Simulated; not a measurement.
# Au(111) with 4 layers of random Au-Re, 2x2: scattering by chemical disorder, part 2 of 2

Aim: the residual resistivity of a random alloy, from Au(111) with 4 layers of random Au-Re, 2x2 and longer regions.

unnamed code; plane-wave DFT, PBE, PAW files; ballistic transport by layer matching (Landauer), zero bias; PAW set soft_1.

So far. Step 3 (With 8 alloy layers): Over the solved energies the transmission per spin lies between 1.01 and 1.06, out of 3.21 channels of the lead on average (up to 3.21).

## (4) With 12 alloy layers

In 12 layers a share of 0.75 of the sites is given to Re at random. A fresh draw is used; the growth of the resistance with length is what counts.

System of this step: Au(111) with 12 layers of random Au-Re, 2x2. The cell holds 72 atoms: 36 Au and 36 Re. Its edges and angles: a = 5.768 Å, b = 5.768 Å, c = 42.382 Å, α = 90.0°, β = 90.0°, γ = 120.0°. It derives from Au. Regions: lead, 24 atoms (24 Au); scattering region, 48 atoms (36 Re and 12 Au). The structure is stacked along c, and the current runs across the ab planes.

Input file input.yaml:

```yaml
crystal:
  lattice:
    - [5.7675164607, 0.0, 0.0]
    - [-2.8837582304, 4.9948157718, 0.0]
    - [0.0, 0.0, 42.3824172358]
  atoms:
    - { symbol: Au, position: [0.0, 0.0, 0.0277777778] }
    - { symbol: Au, position: [0.0, 0.5, 0.0277777778] }
    - { symbol: Au, position: [0.5, 0.0, 0.0277777778] }
    - { symbol: Au, position: [0.5, 0.5, 0.0277777778] }
    - { symbol: Au, position: [0.1666666667, 0.3333333333, 0.0833333333] }
    - { symbol: Au, position: [0.1666666667, 0.8333333333, 0.0833333333] }
    - { symbol: Au, position: [0.6666666667, 0.3333333333, 0.0833333333] }
    - { symbol: Au, position: [0.6666666667, 0.8333333333, 0.0833333333] }
    - { symbol: Au, position: [0.3333333333, 0.1666666667, 0.1388888889] }
    - { symbol: Au, position: [0.3333333333, 0.6666666667, 0.1388888889] }
    - { symbol: Au, position: [0.8333333333, 0.1666666667, 0.1388888889] }
    - { symbol: Au, position: [0.8333333333, 0.6666666667, 0.1388888889] }
    - { symbol: Re, position: [0.0, 0.0, 0.1944444444] }
    - { symbol: Re, position: [0.0, 0.5, 0.1944444444] }
    - { symbol: Re, position: [0.5, 0.0, 0.1944444444] }
    - { symbol: Re, position: [0.5, 0.5, 0.1944444444] }
    - { symbol: Re, position: [0.1666666667, 0.3333333333, 0.25] }
    - { symbol: Re, position: [0.1666666667, 0.8333333333, 0.25] }
    - { symbol: Au, position: [0.6666666667, 0.3333333333, 0.25] }
    - { symbol: Re, position: [0.6666666667, 0.8333333333, 0.25] }
    - { symbol: Re, position: [0.3333333333, 0.1666666667, 0.3055555556] }
    - { symbol: Re, position: [0.3333333333, 0.6666666667, 0.3055555556] }
    - { symbol: Re, position: [0.8333333333, 0.1666666667, 0.3055555556] }
    - { symbol: Re, position: [0.8333333333, 0.6666666667, 0.3055555556] }
    - { symbol: Re, position: [0.0, 0.0, 0.3611111111] }
    - { symbol: Au, position: [0.0, 0.5, 0.3611111111] }
    - { symbol: Re, position: [0.5, 0.0, 0.3611111111] }
    - { symbol: Re, position: [0.5, 0.5, 0.3611111111] }
    - { symbol: Re, position: [0.1666666667, 0.3333333333, 0.4166666667] }
    - { symbol: Re, position: [0.1666666667, 0.8333333333, 0.4166666667] }
    - { symbol: Re, position: [0.6666666667, 0.3333333333, 0.4166666667] }
    - { symbol: Re, position: [0.6666666667, 0.8333333333, 0.4166666667] }
    - { symbol: Re, position: [0.3333333333, 0.1666666667, 0.4722222222] }
    - { symbol: Re, position: [0.3333333333, 0.6666666667, 0.4722222222] }
    - { symbol: Re, position: [0.8333333333, 0.1666666667, 0.4722222222] }
    - { symbol: Au, position: [0.8333333333, 0.6666666667, 0.4722222222] }
    - { symbol: Au, position: [0.0, 0.0, 0.5277777778] }
    - { symbol: Re, position: [0.0, 0.5, 0.5277777778] }
    - { symbol: Au, position: [0.5, 0.0, 0.5277777778] }
    - { symbol: Au, position: [0.5, 0.5, 0.5277777778] }
    - { symbol: Re, position: [0.1666666667, 0.3333333333, 0.5833333333] }
    - { symbol: Re, position: [0.1666666667, 0.8333333333, 0.5833333333] }
    - { symbol: Re, position: [0.6666666667, 0.3333333333, 0.5833333333] }
    - { symbol: Re, position: [0.6666666667, 0.8333333333, 0.5833333333] }
    - { symbol: Re, position: [0.3333333333, 0.1666666667, 0.6388888889] }
    - { symbol: Re, position: [0.3333333333, 0.6666666667, 0.6388888889] }
    - { symbol: Re, position: [0.8333333333, 0.1666666667, 0.6388888889] }
    - { symbol: Re, position: [0.8333333333, 0.6666666667, 0.6388888889] }
    - { symbol: Au, position: [0.0, 0.0, 0.6944444444] }
    - { symbol: Au, position: [0.0, 0.5, 0.6944444444] }
    - { symbol: Re, position: [0.5, 0.0, 0.6944444444] }
    - { symbol: Au, position: [0.5, 0.5, 0.6944444444] }
    - { symbol: Re, position: [0.1666666667, 0.3333333333, 0.75] }
    - { symbol: Au, position: [0.1666666667, 0.8333333333, 0.75] }
    - { symbol: Re, position: [0.6666666667, 0.3333333333, 0.75] }
    - { symbol: Re, position: [0.6666666667, 0.8333333333, 0.75] }
    - { symbol: Au, position: [0.3333333333, 0.1666666667, 0.8055555556] }
    - { symbol: Re, position: [0.3333333333, 0.6666666667, 0.8055555556] }
    - { symbol: Au, position: [0.8333333333, 0.1666666667, 0.8055555556] }
    - { symbol: Re, position: [0.8333333333, 0.6666666667, 0.8055555556] }
    - { symbol: Au, position: [0.0, 0.0, 0.8611111111] }
    - { symbol: Au, position: [0.0, 0.5, 0.8611111111] }
    - { symbol: Au, position: [0.5, 0.0, 0.8611111111] }
    - { symbol: Au, position: [0.5, 0.5, 0.8611111111] }
    - { symbol: Au, position: [0.1666666667, 0.3333333333, 0.9166666667] }
    - { symbol: Au, position: [0.1666666667, 0.8333333333, 0.9166666667] }
    - { symbol: Au, position: [0.6666666667, 0.3333333333, 0.9166666667] }
    - { symbol: Au, position: [0.6666666667, 0.8333333333, 0.9166666667] }
    - { symbol: Au, position: [0.3333333333, 0.1666666667, 0.9722222222] }
    - { symbol: Au, position: [0.3333333333, 0.6666666667, 0.9722222222] }
    - { symbol: Au, position: [0.8333333333, 0.1666666667, 0.9722222222] }
    - { symbol: Au, position: [0.8333333333, 0.6666666667, 0.9722222222] }
kpoints:
  mp_grid: { grid: [5, 5, 1] }
hamiltonian:
  xc: pbe
  pseudopotentials: { kind: paw, paw: { folder: soft_1 } }
scf:
  occupations: { method: fermi_dirac, width: 0.1 }
output:
  transmission:
    leads: [[0, 4]]
    kmesh: [10, 10]
    e_range: [-0.05, 0.05]
    de: 0.05
  write_potential: true
  write_density: true
  volumetric_format: npy
```

Run with:

```console
dft run input.yaml --threads 8 --pin off --max-ram 15360MiB --backend cpu --events-out ev --progress --plain --runs-dir out
```

Numbers of over 12 decimals in the logs are rounded to 6 here.

Output:

```text
[...]
Crystal: 72 atoms, lattice volume = 1220.939 Å³
Basis set: ecut = 420 eV, 23937 PW (Γ)
Bands: 735, of which v1, the nominal top of the filled ones, is band 612 counted from 1 (611 counted from 0)
Symmetry: 1 space group operations
[...]
k-points: 13 of 25 (time reversal used)
[...]
SCF iter   1: F=—  HF=-865095.743928 eV  |F-HF|=—  |Δ(HF+E_count)|=         —  Δρ=3.72e-1  dr2=4.38e4  ethr=3.10e-3  ⟨swp⟩=5.2  Hψ=30320  notcnv=0  defer=329
[...]
SCF iter  14: F=-864714.144094 eV  HF=-864714.144094 eV  |F-HF|=7.87e-8  |Δ(HF+E_count)|=   2.06e-8  Δρ=4.45e-7  dr2=8.03e-8  ethr=8.17e-12  ⟨swp⟩=8.2  Hψ=30733  notcnv=0
SCF 1 converged in 14 iterations: F = -864714.144094 eV  dr2 = 8.03e-8
[...]
transmission: 364 of 3640 steps passed
transmission: 728 of 3640 steps passed
[...]
transmission: 3640 of 3640 steps passed
SCF converged after 14 iterations
Free energy (F): -864714.144094 eV
[...]
Internal energy: -864712.223458 eV  (E = F + TS)
E sigma→0 (E₀):  -864713.183776 eV
Entropy (-TS):   -1.920636 eV (-26.675 meV/atom)
Fermi energy:    20.752505 eV
[...]
--- Band table (eV; the first three rows and the last of 13) ---
  k-point 0: bands = [... 608 lower, 21.0380, 21.0746, 21.0818, 21.2067, 21.3087, 21.3303, 21.4116, 21.4444, ... 119 higher]
  k-point 1: bands = [... 608 lower, 20.7816, 20.8063, 20.8598, 20.8839, 20.9207, 20.9366, 20.9754, 20.9851, ... 119 higher]
  k-point 2: bands = [... 608 lower, 20.5711, 20.5970, 20.6397, 20.6581, 20.7027, 20.7261, 20.7655, 20.7928, ... 119 higher]
  k-point 12: bands = [... 608 lower, 20.5991, 20.6191, 20.6854, 20.7334, 20.7629, 20.7961, 20.8568, 20.8628, ... 119 higher]
--- Transmission ---
  basis      : 253 plane waves across, 70 finite elements along
  points     : 52, standing for a mesh of 10 x 10
[...]
channels       : 3.210000e0 a spin
[...]
junction   : crystal 0 to crystal 0, 0.70 to 40.73 Å
    transmission   : 6.969792e-1 a spin
[...]
```

Run time: 13 min. Hardware: 8 threads of AMD EPYC 7B13 (Zen 3), shared host; peak memory 9.1 GiB; 89 min of CPU time.

Numbers from this step:

* free energy: -864714.1441 eV
* energy at zero smearing: -864713.1838 eV
* Fermi energy: 20.75 eV
* transmission per spin nearest the Fermi level: 0.6970
* step of the lead's potential: 12.9 meV

Per spin. The transmission, zone mean by energy, zero at the Fermi level:

| energy (eV) | transmission, zone mean |
| --- | --- |
| -0.0500 | 0.695 |
| 0.0000 | 0.697 |
| 0.0500 | 0.695 |

Over the solved energies the transmission per spin lies between 0.695 and 0.697, out of 3.20 channels of the lead on average (up to 3.21).

## (5) Resistance against length

This step: plane-wave DFT, PBE, PAW files; ballistic transport by layer matching (Landauer), zero bias; residual resistivity from the slope of the area resistance, atoms on the host's lattice; PAW set soft_1.

Numbers from this step:

* resistivity: 142.6 µΩ cm
* intercept: 0.02626 fΩ m²
* scatter about the fit: 0.1791 fΩ m²

Resistance, by row:

| run | length (Å) | T | channels N | RA (fΩ m²) |
| --- | --- | --- | --- | --- |
| n4 | 9.418 | 1.4 | 3.203 | 1.496 |
| n8 | 18.84 | 1.028 | 3.21 | 2.458 |
| n12 | 28.25 | 0.6957 | 3.197 | 4.181 |

The area resistance by length of the alloy:

| length of the alloy (Å) | area resistance (fΩ m²) |
| --- | --- |
| 9.42 | 1.50 |
| 18.84 | 2.46 |
| 28.25 | 4.18 |

The area resistance goes from 1.5 to 4.2 fΩ m² between 9.4 and 28.3 Å, a slope of 143 µΩ cm.

By hand from the end points: (4.181 − 1.496) fΩ m² / (28.25 − 9.42) Å = 143 µΩ cm, since 1 fΩ m² per Å is 1000 µΩ cm.

## (6) Summary of results

- resistivity from the slope: 143 µΩ cm
- area resistance over 9.42 Å: 1.50 fΩ m²
- area resistance over 18.8 Å: 2.46 fΩ m²
- area resistance over 28.3 Å: 4.18 fΩ m²

What this shows: The slope gives 143 µΩ cm. The points scatter by 0.18 fΩ m² about the line, with one random draw a length in a 2x2 cell, so the slope is a rough value. Read with a model of isotropic scattering on a spherical Fermi surface and the lead's 0.86×10¹⁵ S/m², this slope means a mean free path near 6.1 Å (a rough figure, since the alloy's own channel count differs); over these lengths the model's slope is within 3 % of its bulk resistivity. The atoms sit on the host's lattice, so scattering by size misfit is left out. With 75 % of Re, whose own structure is another, this is a hypothetical phase. Spin-orbit coupling is left out, which matters for Au and Re.

[Logs are printed without paths, hosts, clocks, repeated set-up lines and the standing remarks that a program may print on its own settings, such as how far it seeks lower states.]

[Hosts, paths, dates, database ids (printed as entryN), source tags and the programs' standing remarks are cut or masked in the printed files.]
